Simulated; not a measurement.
## Ni(100): dipole of the cell against applied field, fitted and tested on a withheld row

System: Ni(100), 5 Ni in the cell. Cell as run: a = 2.489, b = 2.489, c = 25.040 Å, angles 90.0, 90.0, 90.0°, 5 atoms. From the study “How Ni(100) screens a field”.

Method: plane-wave DFT, r2SCAN, built-in PAW; screening of a field by a metal slab. The program's warnings: stability check not made and xc potential rough in thin density. The atoms are held at bulk positions with the tabulated experimental lattice constant.

The table, with one value held back:

| applied field (V/Å) | dipole of the cell (e·Å) |
| --- | --- |
| -0.2 | -0.0703 |
| -0.1 | -0.0351 |
| -0.05 | ? |
| 0 | 0.0000 |
| 0.05 | 0.0176 |
| 0.1 | 0.0351 |
| 0.2 | 0.0703 |
| 0.4 | 0.1407 |

What dipole of the cell should the row at applied field = -0.05 V/Å hold? Fit a suitable law to the other rows.

**Law.** In a weak field the induced dipole is proportional to the field, so the points should lie on a straight line whose intercept is the permanent dipole. In symbols, p = c0 + c1 F, with dipole of the cell in e·Å.

**Fit.** Least squares on 7 rows: the means are 0.0642857 for F and 0.0226143 for the value; the sums about the means are Sxx = 0.233571 and Sxy = 0.0821236. So c1 = Sxy/Sxx = 0.351599 and c0 = 0.0226143 − c1 × 0.0642857 = 1.1468e-5.

| applied field (V/Å) | computed | fit | computed − fit |
| --- | --- | --- | --- |
| -0.2 | -0.0703 | -0.07031 | 0.00001 |
| -0.1 | -0.0351 | -0.03515 | 0.00005 |
| 0 | 0.0000 | 0.00001 | -0.00001 |
| 0.05 | 0.0176 | 0.01759 | 0.00001 |
| 0.1 | 0.0351 | 0.03517 | -0.00007 |
| 0.2 | 0.0703 | 0.07033 | -0.00003 |
| 0.4 | 0.1407 | 0.14065 | 0.00005 |

The slope, 0.352 e Å²/V, is the response of the cell; times 14.40 eV Å it is a polarisability volume α of 5.06 Å³. Over the cell's area of 6.195 Å², 4πα/A = 10.3 Å, which in a slab model is d (1 − 1/ε).

**Prediction.** At applied field = -0.05 V/Å the law predicts -0.01757 e·Å. The computed value is -0.0176 e·Å, within one unit of its last digit of the prediction. The row lies between fitted rows, so this is an interpolation. The miss is of the size of the rounding of the printed values.

Measured cost of this study's runs, whether or not they are used above (SCF, r2SCAN, spin-polarised, Ni, 5 atoms, k-mesh 20×20×1, cutoff 500 eV): 8 runs, 2.7 to 3.1 min each, on 4 threads of Intel Xeon 6975P-C (Granite Rapids), shared host.

[Hosts, paths, dates, database ids (printed as entryN), source tags and the programs' standing remarks are cut or masked in the printed files.]

[Maps of the electrostatic potential energy from the program leave out the sawtooth potential of an applied field or a dipole correction, so their vacuum need not be flat; planar profiles and work functions include it.]
